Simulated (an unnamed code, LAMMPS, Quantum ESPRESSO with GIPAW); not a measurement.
# P2Si4Na4O15: predicting 31P parameters site by site

The model is a phosphosilicate glass of 25 atoms, P2Si4Na4O15, relaxed by DFT.

```csv
atom,surroundings,further,mean bond (Å),bridge angle (°)
P1,Q1,next 1 Si,1.572,125
P2,Q3,next 3 Si,1.554,140
```

Estimate the calculated NMR parameters of the sites listed (PBE; shieldings by GIPAW, field gradients by a separate PAW run).

To turn shieldings into shifts, lines fitted to measured solids are used. 31P: δ = (280.8 − σ) / 1.327, zero at 85 % H3PO4, fitted to 6 measured sites in AlPO4, BPO4, CaHPO4·2H2O, GaPO4, Li3PO4 and NH4H2PO4, with a scatter of 0.93 ppm (standard error over the points kept). Those crystals were relaxed in atoms and cell by the unnamed code on the PAW set used for this model (soft_1). The σ that goes into the line is σ_iso plus the shape term of a spherical sample, 7.2 ppm here. Of the shifts, some of 31P (fitted from -29.55 to 10.8 ppm) lie beyond the fitted range, where the error can exceed the scatter.

σ_iso holds no macroscopic shape term. These nuclei have spin ½ and no quadrupolar coupling.

```csv
atom,σ_iso (ppm),span (ppm),δ_iso (ppm)
P1,265.4,162.1,6.2
P2,314.0,202.6,-30.4
```

The mean 31P shift falls with the number of bridging anions, by 18 ppm per bridge from Q1 to Q3, the order on which Qn assignments rest, though with so few atoms angles weigh in as well. The shares of structural units belong to this one small cell, cooled at 20 K/ps, and are not those of a real glass. The k mesh (2×2×2, shifted) is coarse and was not converged for this cell. The reference line of 31P has a scatter of 0.93 ppm.

Measured cost of this study's runs, whether or not they are used above (PBE, Na4Si4P2O15, 25 atoms, k-mesh 2×2×2), on shared hosts:

| program | run | cutoff | hardware | wall time |
| --- | --- | --- | --- | --- |
| unnamed code | SCF and fields at the nuclei | 420 eV | 4 threads of Arm Neoverse V2 | 6.9 s |

Each time is that of one step. Some steps read the files of earlier runs, which need not all be listed here.

[Logs are printed without paths, hosts, clocks, repeated set-up lines and the standing remarks that a program may print on its own settings, such as how far it seeks lower states.]

[Hosts, paths, dates, database ids (printed as entryN), source tags and the programs' standing remarks are cut or masked in the printed files.]

[Where a shifted k mesh is named, it is that of the shielding runs; field gradients and relaxations by the unnamed code can have run on the unshifted mesh.]

[This study's Quantum ESPRESSO runs used a patched development version (8.0dev).]
